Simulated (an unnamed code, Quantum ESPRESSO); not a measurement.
## LiTi in the Bh ordering: electron–phonon coupling with Quantum ESPRESSO

Aim: mode couplings and λ of LiTi in the Bh ordering by double-delta sums in Quantum ESPRESSO. The first relaxation steps of the session are not shown, so no cell shown is the starting entry, unless a step says so.

Program: the unnamed code and Quantum ESPRESSO 7.5. Level of theory: DFT PBEsol, scalar-relativistic, plane waves, PAW, in the first sound run; inputs show where later runs differ. Results are calculated unless marked as measured.

The structure was built from a prototype and need not be the compound's stable phase.

## (1) The cell after earlier relaxation steps

It takes space group P-6m2 (No. 187, hexagonal). The conventional cell has a = 2.697 Å, b = 2.697 Å, c = 5.249 Å, α = 90.00°, β = 90.00°, γ = 120.00°. Nearest to Li lie 6 Li at 2.70 Å. Nearest to Ti lie 6 Ti at 2.70 Å. Farther neighbours are not listed.

## (2) Tight relaxation

Phonons are second derivatives about the minimum, so the remaining forces must be small: the thresholds are tightened. Earlier relaxation steps are not shown.

Input file input.yaml:

```yaml
crystal:
  lattice:
    - [2.6965008969, 0.0, 0.0]
    - [-1.3482504485, 2.3352382781, 0.0]
    - [0.0, 0.0, 5.2492479625]
  atoms:
    - { symbol: Li, position: [0.3333333333, 0.6666666667, 0.25] }
    - { symbol: Ti, position: [0.6666666667, 0.3333333333, 0.75] }
kpoints:
  mp_grid: { grid: [12, 12, 6] }
hamiltonian:
  xc: pbesol
scf:
  occupations: { method: methfessel_paxton, width: 0.2 }
output:
  forces: true
  stress: true
  eigenvalues: true
relax:
  adjacent_minimum: "off"
  f_tol: 0.001
  max_steps: 60
  cell: { stress_tol: 0.01 }
```

Run with:

```bash
dft run input.yaml --threads 4 --pin off --max-ram 8192MiB --backend cpu --events-out ev --progress --plain --runs-dir out
```

Numbers of over 12 decimals in the logs are rounded to 6 here.

What it wrote:

```text
[the first part of the log is left out]
  E_xc         = -106.818019
  E_vxc        = -134.629035  (∫ρ·V_xc dr)
  E_paw        = -1042.930022  (= ΣΔE_a)
  E_vpaw       = -183.504341  (= ΣTr[D̂ρ^β])
  E_aug_tail   = 0.000129  (compensation charges beyond the density's cutoff)
  E_ewald      = -986.632902
  E_core_change = 0.139384  (= ΣΔE_core)
  E_smearing   = -0.001311  (= −TS)
  E_closure    = 0.000000  (closes the sum)
  Σ components = -2676.297865   (vs F -2676.297865, Δ=0.00e0)
--- Forces (eV/Å), atoms counted from 1 ---
  atom   1  Li    -0.00000000     0.00000000     0.00000000
  atom   2  Ti     0.00000000    -0.00000000     0.00000000
  max |Σ_I F_I| component: 9.25e-18 eV/Å
--- Stress (GPa, compression-positive) ---
        0.002780       0.000000      -0.000000
        0.000000       0.002780       0.000000
       -0.000000       0.000000       0.002979
  P = ⅓ Tr σ = 0.0028 GPa (0.028 kbar)
--- Band table (eV; the first three rows and the last of 76) ---
  k-point 0: bands = ["-48.6557", "-37.4501", "-25.0376", "-24.4448", "-24.4448", "2.6356", "6.0173", "6.8475", "8.8966", "8.8966", "10.9783", "10.9783"]
  k-point 1: bands = ["-48.6557", "-37.4502", "-25.0375", "-24.4448", "-24.4448", "2.7237", "5.7304", "6.8961", "8.8970", "8.8970", "10.9767", "10.9767"]
  k-point 2: bands = ["-48.6557", "-37.4503", "-25.0374", "-24.4448", "-24.4448", "2.9377", "5.2036", "6.9432", "8.8979", "8.8979", "10.9734", "10.9734"]
  k-point 75: bands = ["-48.4330", "-37.3923", "-25.1543", "-25.1532", "-24.8508", "7.6052", "7.6779", "7.8081", "7.9181", "9.7127", "10.9761", "12.5725"]
--- Relaxed structure (3 steps of the walk, 3 accepted, 1 SCFs on fresh bases) ---
  F+E_penalty+E_count = -2676.29786478 eV   max|allowed force component| = 6.939e-17 eV/Å   (the final SCF, on the basis selected at the relaxed cell)
  cell:  # Å, volume = 33.0312 Å³
    - [2.694833, 2.8849655418068152e-11, 0]
    - [-1.347416, 2.333794, 0]
    - [0.0, 0, 5.252070]
  atoms:
    - { symbol: Li, position: [0.333333, 0.666667, 0.25] }
    - { symbol: Ti, position: [0.666667, 0.333333, 0.75] }
```

Elapsed: 4.2 s, on 4 threads of Arm Neoverse V1, shared host; peak memory 0.36 GiB; 13 s of CPU time.

Little changed from the start: no atom moved by 0.005 Å and no cell edge by 0.1 %.

This step gave:

```yaml
pressure: 0.002846 GPa
volume_per_atom: 16.52 Å³
metallic_on_mesh: yes
gap_on_the_k_mesh: 0 eV
```

The largest force is now zero by symmetry and the largest stress component 0.0030 GPa.

## (3) Ground state with pw.x

ph.x needs a tightly converged ground state on the same k mesh; the cell is that of the step before.

This step: DFT PBEsol, scalar-relativistic, plane waves, GBRV ultrasoft pseudopotentials (Quantum ESPRESSO 7.5).

Input file pw.in:

```
&control
   calculation = 'scf'
   prefix = 'x'
   outdir = './tmp'
   pseudo_dir = './pseudo'
   tprnfor = .true.
   tstress = .true.
/
&system
   ibrav = 4
   celldm(1) = 5.09249609
   celldm(3) = 1.94894086
   nat = 2
   ntyp = 2
   ecutwfc = 52.0
   ecutrho = 416.0
   occupations = 'smearing'
   smearing = 'fd'
   degauss = 0.00734986
   nbnd = 17
/
&electrons
   conv_thr = 1.0d-11
   mixing_beta = 0.5
/
ATOMIC_SPECIES
 Li      6.9400  Li.upf
 Ti     47.8670  Ti.upf
ATOMIC_POSITIONS crystal
 Li     0.333333333   0.666666667   0.250000000
 Ti     0.666666667   0.333333333   0.750000000
K_POINTS automatic
 10 10 4 0 0 0
```

Run with:

```bash
OMP_NUM_THREADS=1 mpirun -n 4 pw.x -nk 4 -in pw.in > pw.x.log
```

What it wrote:

```text
Program PWSCF v.7.5

     This program is part of the open-source Quantum ESPRESSO suite
     for quantum simulation of materials; please cite
         "P. Giannozzi et al., J. Phys.:Condens. Matter 21 395502 (2009);
         "P. Giannozzi et al., J. Phys.:Condens. Matter 29 465901 (2017);
         "P. Giannozzi et al., J. Chem. Phys. 152 154105 (2020);
     in publications or presentations arising from this work. More details at

     G-vector sticks info
     --------------------
     sticks:   dense  smooth     PW     G-vecs:    dense   smooth      PW
     Sum         745     367    121                32021    11271    1969

     Using Slab Decomposition

     bravais-lattice index     =            4
     lattice parameter (alat)  =       5.0925  a.u.
     unit-cell volume          =     222.9058 (a.u.)^3
     number of atoms/cell      =            2
     number of atomic types    =            2
     number of electrons       =        15.00
     number of Kohn-Sham states=           17
     kinetic-energy cutoff     =      52.0000  Ry
     charge density cutoff     =     416.0000  Ry
     scf convergence threshold =      1.0E-11
     mixing beta               =       0.5000
     number of iterations used =            8  plain     mixing
     Exchange-correlation= SLA  PW   PSX  PSC
                           (   1   4  10   8   0   0   0)

     celldm(1)=   5.092496  celldm(2)=   0.000000  celldm(3)=   1.948941
     celldm(4)=   0.000000  celldm(5)=   0.000000  celldm(6)=   0.000000

     crystal axes: (cart. coord. in units of alat)
               a(1) = (   1.000000   0.000000   0.000000 )
               a(2) = (  -0.500000   0.866025   0.000000 )
               a(3) = (   0.000000   0.000000   1.948941 )

     reciprocal axes: (cart. coord. in units 2 pi/alat)
               b(1) = (  1.000000  0.577350 -0.000000 )
               b(2) = (  0.000000  1.154701  0.000000 )
               b(3) = (  0.000000 -0.000000  0.513099 )

     PseudoPot. # 1 for Li read from file:
     ./pseudo/Li.upf
     Pseudo is Ultrasoft, Zval =  3.0
     Using radial grid of  751 points,  5 beta functions with:
                l(1) =   0
                l(2) =   0
                l(3) =   0
                l(4) =   1
                l(5) =   1
     Q(r) pseudized with 10 coefficients,  rinner =    1.150   1.150   1.150

     PseudoPot. # 2 for Ti read from file:
     ./pseudo/Ti.upf
     Pseudo is Ultrasoft + core correction, Zval = 12.0
     Using radial grid of  851 points,  6 beta functions with:
                l(1) =   0
                l(2) =   0
                l(3) =   1
                l(4) =   1
                l(5) =   2
                l(6) =   2
     Q(r) pseudized with  6 coefficients,  rinner =    1.000   1.000   1.000
                                                       1.000   1.000

     atomic species   valence    mass     pseudopotential
     Li                3.00     6.94000     Li( 1.00)
     Ti               12.00    47.86700     Ti( 1.00)

     12 Sym. Ops. (no inversion) found ( 6 have fractional translation)

   Cartesian axes

     site n.     atom                  positions (alat units)
         1        Li     tau(   1) = (  -0.0000000   0.5773503   0.4872352  )
         2        Ti     tau(   2) = (   0.5000000   0.2886751   1.4617056  )

     number of k points=    42  Fermi-Dirac smearing, width (Ry)=  0.0073
                       cart. coord. in units 2pi/alat
        k(    1) = (   0.0000000   0.0000000   0.0000000), wk =   0.0050000
        k(    2) = (   0.0000000   0.0000000   0.1282748), wk =   0.0100000
        k(    3) = (   0.0000000   0.0000000  -0.2565496), wk =   0.0050000
        k(    4) = (   0.0000000   0.1154701   0.0000000), wk =   0.0300000
        k(    5) = (   0.0000000   0.1154701   0.1282748), wk =   0.0600000
        k(    6) = (   0.0000000   0.1154701  -0.2565496), wk =   0.0300000
        k(    7) = (   0.0000000   0.2309401   0.0000000), wk =   0.0300000
        k(    8) = (   0.0000000   0.2309401   0.1282748), wk =   0.0600000
        k(    9) = (   0.0000000   0.2309401  -0.2565496), wk =   0.0300000
        k(   10) = (   0.0000000   0.3464102   0.0000000), wk =   0.0300000
        k(   11) = (   0.0000000   0.3464102   0.1282748), wk =   0.0600000
        k(   12) = (   0.0000000   0.3464102  -0.2565496), wk =   0.0300000
        k(   13) = (   0.0000000   0.4618802   0.0000000), wk =   0.0300000
        k(   14) = (   0.0000000   0.4618802   0.1282748), wk =   0.0600000
        k(   15) = (   0.0000000   0.4618802  -0.2565496), wk =   0.0300000
        k(   16) = (   0.0000000  -0.5773503   0.0000000), wk =   0.0150000
[...]
k(   35) = (   0.2000000   0.4618802   0.1282748), wk =   0.1200000
        k(   36) = (   0.2000000   0.4618802  -0.2565496), wk =   0.0600000
        k(   37) = (   0.2000000   0.5773503   0.0000000), wk =   0.0300000
        k(   38) = (   0.2000000   0.5773503   0.1282748), wk =   0.0600000
        k(   39) = (   0.2000000   0.5773503  -0.2565496), wk =   0.0300000
        k(   40) = (   0.3000000   0.5196152   0.0000000), wk =   0.0300000
        k(   41) = (   0.3000000   0.5196152   0.1282748), wk =   0.0600000
        k(   42) = (   0.3000000   0.5196152  -0.2565496), wk =   0.0300000

     Dense  grid:    32021 G-vectors     FFT dimensions: (  36,  36,  72)

     Smooth grid:    11271 G-vectors     FFT dimensions: (  24,  24,  48)

     Check: negative core charge=   -0.000003

     Initial potential from superposition of free atoms

     starting charge      13.5492, renormalised to      15.0000

     negative rho (up, down):  1.016E-03 0.000E+00
     Starting wfcs are   15 randomized atomic wfcs +    2 random wfcs

     Self-consistent Calculation

     iteration #  1     ecut=    52.00 Ry     beta= 0.50
     Davidson diagonalization with overlap
     ethr =  1.00E-02,  avg # of iterations =  6.1

     negative rho (up, down):  1.824E-03 0.000E+00

     total energy              =    -132.39509844 Ry
     estimated scf accuracy    <       2.52746080 Ry

     iteration #  2     ecut=    52.00 Ry     beta= 0.50
     Davidson diagonalization with overlap
     ethr =  1.00E-02,  avg # of iterations =  2.4

     negative rho (up, down):  4.677E-04 0.000E+00

     total energy              =    -133.09264501 Ry
     estimated scf accuracy    <       3.26804297 Ry

     iteration #  3     ecut=    52.00 Ry     beta= 0.50
     Davidson diagonalization with overlap
     ethr =  1.00E-02,  avg # of iterations =  1.3

[...]
negative rho (up, down):  3.593E-04 0.000E+00

     total energy              =    -133.47339336 Ry
     estimated scf accuracy    <       0.00000007 Ry

     iteration # 10     ecut=    52.00 Ry     beta= 0.50
     Davidson diagonalization with overlap
     ethr =  4.91E-10,  avg # of iterations =  1.8

     negative rho (up, down):  3.593E-04 0.000E+00

     total energy              =    -133.47339337 Ry
     estimated scf accuracy    <          8.5E-09 Ry

     iteration # 11     ecut=    52.00 Ry     beta= 0.50
     Davidson diagonalization with overlap
     ethr =  5.64E-11,  avg # of iterations =  1.8

     negative rho (up, down):  3.593E-04 0.000E+00

     total energy              =    -133.47339338 Ry
     estimated scf accuracy    <          3.0E-10 Ry

     iteration # 12     ecut=    52.00 Ry     beta= 0.50
     Davidson diagonalization with overlap
     ethr =  1.99E-12,  avg # of iterations =  3.0

     negative rho (up, down):  3.593E-04 0.000E+00

     End of self-consistent calculation

          k = 0.0000 0.0000 0.0000 (  1373 PWs)   bands (ev):

   -48.6997 -37.4922 -25.0708 -24.4868 -24.4868   2.5915   5.9784   6.8146
     8.8521   8.8521  10.9436  10.9436  12.3827  21.6179  24.9885  25.3677
    25.3677

          k = 0.0000 0.0000 0.1283 (  1409 PWs)   bands (ev):

   -48.6997 -37.4923 -25.0706 -24.4868 -24.4868   2.7770   5.4315   6.8878
     8.8530   8.8530  10.9404  10.9404  13.4093  19.4644  25.0535  25.3411
    25.3411

          k = 0.0000 0.0000-0.2565 (  1414 PWs)   bands (ev):

   -48.6997 -37.4924 -25.0704 -24.4868 -24.4868   3.0270   4.9037   6.9188
     8.8539   8.8539  10.9371  10.9371  15.1305  17.1251  25.0347  25.3099
    25.3099

          k = 0.0000 0.1155 0.0000 (  1406 PWs)   bands (ev):

   -48.6811 -37.4873 -25.0550 -24.5882 -24.5092   2.8983   6.2028   6.8329
     8.6013   9.1075  10.8730  10.9719  12.4234  22.0423  23.2472  24.2833
    25.3937

          k = 0.0000 0.1155 0.1283 (  1400 PWs)   bands (ev):

   -48.6811 -37.4874 -25.0549 -24.5882 -24.5092   3.0974   5.5803   7.0347
     8.6029   9.1085  10.7043  10.8687  13.6647  19.7151  23.5910  24.3604
    25.2708

          k = 0.0000 0.1155-0.2565 (  1402 PWs)   bands (ev):

   -48.6811 -37.4875 -25.0547 -24.5882 -24.5092   3.3777   5.0171   7.1186
     8.6042   9.1095  10.5766  10.8644  15.6118  17.2101  23.7698  24.4389
    25.0016

          k = 0.0000 0.2309 0.0000 (  1402 PWs)   bands (ev):

   -48.6321 -37.4745 -25.0137 -24.8490 -24.5673   3.7297   6.7299   6.8329
     8.1769   9.8214  10.6924  11.2054  12.5340  20.0703  22.6561  22.9105
    24.8352

          k = 0.0000 0.2309 0.1283 (  1407 PWs)   bands (ev):

   -48.6321 -37.4746 -25.0136 -24.8491 -24.5673   3.9563   5.9491   7.3338
     8.2014   9.8226  10.3391  10.6853  14.2017  19.7755  21.0845  22.8365
    23.7140

          k = 0.0000 0.2309-0.2565 (  1400 PWs)   bands (ev):

[...]
23.1882

          k = 0.0000 0.3464 0.0000 (  1414 PWs)   bands (ev):

[...]
23.3017

          k = 0.0000 0.3464 0.1283 (  1409 PWs)   bands (ev):

[...]
21.6137

          k = 0.0000 0.3464-0.2565 (  1410 PWs)   bands (ev):

[...]
21.9149

          k = 0.0000 0.4619 0.0000 (  1422 PWs)   bands (ev):

[...]
20.8163

          k = 0.0000 0.4619 0.1283 (  1420 PWs)   bands (ev):

[...]
20.8901

          k = 0.0000 0.4619-0.2565 (  1414 PWs)   bands (ev):

[...]
21.2134

          k = 0.0000-0.5774 0.0000 (  1412 PWs)   bands (ev):

[...]
20.1451

          k = 0.0000-0.5774 0.1283 (  1406 PWs)   bands (ev):

[...]
k = 0.0000-0.5774-0.2565 (  1416 PWs)   bands (ev):

[...]
k = 0.1000 0.1732 0.0000 (  1404 PWs)   bands (ev):

[...]
k = 0.1000 0.1732 0.1283 (  1404 PWs)   bands (ev):

[...]
k = 0.1000 0.1732-0.2565 (  1402 PWs)   bands (ev):

[...]
k = 0.1000 0.2887 0.0000 (  1407 PWs)   bands (ev):

[...]
k = 0.1000 0.2887 0.1283 (  1411 PWs)   bands (ev):

[...]
k = 0.1000 0.2887-0.2565 (  1410 PWs)   bands (ev):

[...]
k = 0.1000 0.4041 0.0000 (  1413 PWs)   bands (ev):

[...]
k = 0.1000 0.4041 0.1283 (  1409 PWs)   bands (ev):

[...]
k = 0.1000 0.4041-0.2565 (  1418 PWs)   bands (ev):

[...]
k = 0.1000 0.5196 0.0000 (  1422 PWs)   bands (ev):

[...]
k = 0.1000 0.5196 0.1283 (  1419 PWs)   bands (ev):

[...]
k = 0.1000 0.5196-0.2565 (  1406 PWs)   bands (ev):

[...]
k = 0.2000 0.3464 0.0000 (  1416 PWs)   bands (ev):

[...]
k = 0.2000 0.3464 0.1283 (  1412 PWs)   bands (ev):

[...]
k = 0.2000 0.3464-0.2565 (  1410 PWs)   bands (ev):

[...]
k = 0.2000 0.4619 0.0000 (  1421 PWs)   bands (ev):

[...]
k = 0.2000 0.4619 0.1283 (  1419 PWs)   bands (ev):

[...]
20.4909

          k = 0.2000 0.4619-0.2565 (  1410 PWs)   bands (ev):

[...]
20.0499

          k = 0.2000 0.5774 0.0000 (  1402 PWs)   bands (ev):

[...]
20.3249

          k = 0.2000 0.5774 0.1283 (  1415 PWs)   bands (ev):

[...]
20.3288

          k = 0.2000 0.5774-0.2565 (  1414 PWs)   bands (ev):

   -48.4861 -37.4370 -25.3828 -24.9459 -24.8916   6.6151   6.8758   8.6393
     8.6884   9.5317  10.3296  13.5329  13.5654  15.8337  18.1545  18.9282
    20.5289

          k = 0.3000 0.5196 0.0000 (  1410 PWs)   bands (ev):

   -48.4802 -37.4355 -25.2819 -25.0876 -24.8864   7.3238   7.4569   7.7054
     8.3872   8.6384  11.6357  13.0645  15.0921  15.9246  18.0365  18.1383
    19.5848

          k = 0.3000 0.5196 0.1283 (  1417 PWs)   bands (ev):

   -48.4802 -37.4355 -25.2820 -25.0876 -24.8865   7.2658   7.4269   7.8088
     8.3183   8.9675  11.5581  12.6237  14.5930  16.5421  17.3078  17.8464
    20.3566

          k = 0.3000 0.5196-0.2565 (  1400 PWs)   bands (ev):

   -48.4802 -37.4355 -25.2820 -25.0876 -24.8867   7.2336   7.3768   7.9097
     8.2474   9.6102  10.6730  12.9696  14.1686  16.3453  17.1305  17.8344
    21.1883

     the Fermi energy is     7.5382 ev

!    total energy              =    -133.47339338 Ry
     estimated scf accuracy    <          2.5E-12 Ry
     smearing contrib. (-TS)   =      -0.00492616 Ry
     internal energy E=F+TS    =    -133.46846722 Ry

     The total energy is F=E-TS. E is the sum of the following terms:
     one-electron contribution =     -81.89420090 Ry
     hartree contribution      =      42.15505083 Ry
     xc contribution           =     -21.21313643 Ry
     ewald contribution        =     -72.51618073 Ry

     convergence has been achieved in  12 iterations

     negative rho (up, down):  3.593E-04 0.000E+00

     Forces acting on atoms (cartesian axes, Ry/au):

     atom    1 type  1   force =     0.00000000    0.00000000    0.00000000
     atom    2 type  2   force =    -0.00000000   -0.00000000    0.00000000

     Total force =     0.000000     Total SCF correction =     0.000000

     Computing stress (Cartesian axis) and pressure

     negative rho (up, down):  3.593E-04 0.000E+00
          total   stress  (Ry/bohr**3)                   (kbar)     P=        0.15
   0.00000734  -0.00000000   0.00000000            1.08       -0.00        0.00
   0.00000000   0.00000734   0.00000000            0.00        1.08        0.00
   0.00000000   0.00000000  -0.00001167            0.00        0.00       -1.72

     Writing all to output data dir ./tmp/x.save/ :
     XML data file, charge density, pseudopotentials, collected wavefunctions

   JOB DONE.
```

Hardware: 4 MPI ranks.

This step gave:

* pressure: 0.01467 GPa

With these potentials, mesh and smearing the cell is at 0.015 GPa.

(Continued in part 2 of 3.)

[Logs are printed without paths, hosts, clocks, repeated set-up lines and the standing remarks that a program may print on its own settings, such as how far it seeks lower states.]

[Hosts, paths, dates, database ids (printed as entryN), source tags and the programs' standing remarks are cut or masked in the printed files.]
